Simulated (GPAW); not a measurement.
Computed results, one entry a study.

**CdBr2 (1T monolayer): G0W0 with GPAW, start to end**

The cell holds 3 atoms: 1 Cd and 2 Br. Cell: a = 3.900 Å, b = 3.900 Å, c = 14.100 Å, α = 90.0°, β = 90.0°, γ = 120.0°. Vacuum lies along c.

```
Cd Br
1.0
     3.90006    0.00000    0.00000
    -1.95003    3.37756    0.00000
     0.00000    0.00000   14.10000
Cd Br
1 2
Direct
  0.00000 0.00000 0.50000
  0.33333 0.66667 0.61006
  0.66667 0.33333 0.38994
```

```
method               : DFT, LDA, plane waves, PAW (and 1 further level or step)
program              : GPAW 26.7.0
settings of one run  : cutoff 550 eV, GPAW PAW setups 1.2.1 data release, 9×9×1 k-mesh
cost                 : 4 runs, 3.4 min in all on 4 MPI ranks of Arm Neoverse V1, shared host (the runs of this entry)
notes                : Values taken over the cell’s volume include its vacuum. The start is a generated structure, not a measured one. Limits: no spin-orbit coupling. Bands and cutoff are finite, so the gap is not at the basis limit. The miss can reach some tenths of an eV and take either sign; the mesh is an error of its own.
LDA gap              : 3.26 eV, direct
G0W0 gap on the mesh : 5.68 eV
GW settings          : 6×6×1 mesh, 140 bands, screening to 48 eV, full frequency, Hilbert transform
known limits         : not at the basis limit; no spin-orbit coupling
```

G0W0 moves the gap on the mesh from 3.26 eV to 5.68 eV (+2.42 eV), with Z of 0.79 and 0.82 at the edges. Only 1 of the mesh's irreducible points was corrected, so a valley elsewhere could overtake.

[Paths, hosts, dates, memory and timing lines, banners, echoed tables and standing remarks are left out of the program output.]

[Logs are printed without paths, hosts, clocks, repeated set-up lines and the standing remarks that a program may print on its own settings, such as how far it seeks lower states.]

[Runs of the session that timed out or met a known fault of the program may be left out.]

[Hosts, paths, dates, database ids (printed as entryN), source tags and the programs' standing remarks are cut or masked in the printed files.]
